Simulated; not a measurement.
# Gate voltage at the highest density: 2H-MoS2 monolayer

A layer charged from two gates alike needs a voltage that grows with the carrier density; the slope is e over the total capacitance.

**Method.** Plane waves with PAW datasets (the program's set soft_2), PBE-D3(BJ); isolated slab, charged sheets 4 Å from the outer atoms behind model barriers, atoms held, Fermi-Dirac smearing of 0.02585 eV. The voltage is that of the gates (their mean) against the layer's Fermi level, from the uncharged case, which has a gap of 1.78 eV.

| run | added electrons (10¹³ per cm²) | gate voltage (V) |
| --- | --- | --- |
| run 1 | 1.00 | 1.18 |
| run 2 | 2.00 | 1.49 |
| run 3 | 4.00 | 2.08 |
| run 4 | 7.00 | 2.92 |
| run 5 | 11.00 | ? |

Q: Estimate the withheld value from the rows shown.

A least-squares line through the 4 rows shown has slope 0.2893 and intercept 0.9049; no row lies more than 0.02 V off it. The capacitance is 1.602/0.2893 = 5.54 µF/cm², against 4.43 µF/cm² for plates 4 Å apart in vacuum on both sides; it is the larger, as where the added charge has its centre outside the outer atoms (not examined here). The intercept is mostly the shift of the Fermi level from inside the gap to the band edge. At 11.00 it gives 0.2893 × 11.00 + 0.9049 = 4.09 V, beyond the rows fitted. Rounding and scatter of the rows alone allow about ±0.045 V there.

The run itself gives 4.00 V: a miss of −0.09 V, or 2.2 % of the value. The capacitance rises a little towards the highest density.

**Limits.** The gates are model sheets, not atoms, and low densities sample few k-points.

Wall times in the study that this comes from, which may hold more runs than are used here (PBE-D3(BJ), MoS2, 3 atoms, cutoff 420 eV), all on 4 threads of Arm Neoverse V2, shared host:

| run | charge | k-mesh | wall time |
| --- | --- | --- | --- |
| cell relaxation | 0 | 12×12×1 | 17 s |
| SCF, bands and DOS | 0 | 54×54×1 | 59 s |
| SCF | -0.008614 | 54×54×1 | 69 s |
| SCF | -0.01723 | 54×54×1 | 68 s |
| SCF | -0.034458 | 54×54×1 | 63 s |
| SCF | -0.060304 | 54×54×1 | 65 s |
| SCF | -0.094762 | 54×54×1 | 63 s |
| SCF, bands and DOS | +0.01723 | 54×54×1 | 69 s |
| SCF, bands and DOS | +0.051688 | 54×54×1 | 62 s |
| relaxation of atoms | +0.051688 | 18×18×1 | 17 s |
| relaxation of atoms | +0.01723 | 18×18×1 | 18 s |
